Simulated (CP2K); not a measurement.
Consider 3-methylfuran at its PBE geometry (Å).

```xyz
12

C    -1.7633   -0.0663    0.0189
C    -0.2723    0.0742    0.0163
C     0.7019   -0.9730   -0.1523
C     1.9311   -0.3848   -0.0869
O     1.8053    0.9688    0.1110
C     0.4519    1.2244    0.1715
H    -2.2536    0.9040    0.1676
H    -2.1278   -0.4840   -0.9310
H    -2.1012   -0.7403    0.8198
H     0.5041   -2.0294   -0.3025
H     2.9466   -0.7549   -0.1582
H     0.1774    2.2613    0.3258
```

Method: CP2K XAS_TDP, all-electron GAPW, PBEh(45%), aug-cc-pVDZ, TDA, GW2X-corrected core level, no relativity.

Q: Predict the bright core excitations at the C K edge.

Leading lines: C1 291.01 eV, C2 287.91 eV, C3 287.95 eV, C4 288.56 eV and C6 288.61 eV. The leading line of an atom is its first one with 35 % of the strongest within 2.5 eV of its lowest line over the strength cut. Core ionisation energies at this level: C3 291.87, C4 293.15, C6 292.93, C1 292.32 and C2 291.78 eV.

The first six lines of each atom with a strength over 0.0015:

```csv
atom,energy (eV),states,"strength, one atom",above the computed threshold
C1 (bonded to C and 3 H),290.27,1,0.0044,
,290.67,1,0.0071,
,291.01,1,0.0207,
,291.05,1,0.0117,
,291.95,1,0.0040,
,292.78,1,0.0061,yes
C2 (bonded to 3 C),287.91,1,0.0490,
,290.06,1,0.0060,
,290.90,1,0.0016,
,291.51,1,0.0017,
,291.57,1,0.0019,
,291.88,1,0.0016,yes
C3 (bonded to 2 C and H),287.95,1,0.0438,
,290.11,1,0.0091,
,290.39,1,0.0060,
,290.88,1,0.0015,
,291.10,1,0.0026,
,291.41,1,0.0047,
"C4 (bonded to C, O and H)",288.56,1,0.0527,
,291.37,1,0.0137,
,292.19,1,0.0044,
,292.23,1,0.0125,
,292.35,1,0.0025,
,292.58,1,0.0027,
"C6 (bonded to C, O and H)",288.61,1,0.0498,
,291.21,1,0.0120,
,291.80,1,0.0130,
,292.01,1,0.0044,
,292.08,1,0.0015,
,292.45,1,0.0065,
```

Lines are vertical, at one geometry, with no vibrational structure. GW2X ionisation energies and lines can be off by 1 to 2 eV either way, and a good line position may hide errors that cancel. These values hold no scalar relativity, about 0.1 eV for C 1s. Rydberg lines, and the discretised continuum above threshold, depend on the basis and the box.

Run time: 50 s on 2 threads of Arm Neoverse V1, shared host (CP2K, core-level spectrum, PBEh(45%), all-electron, C5H6O, 12 atoms, basis aug-cc-pVDZ).

[Banner, clock and machine lines of the logs are left out without a mark of their own.]

[Logs are printed without paths, hosts, clocks, repeated set-up lines and the standing remarks that a program may print on its own settings, such as how far it seeks lower states.]

[Hosts, paths, dates, database ids (printed as entryN), source tags and the programs' standing remarks are cut or masked in the printed files.]
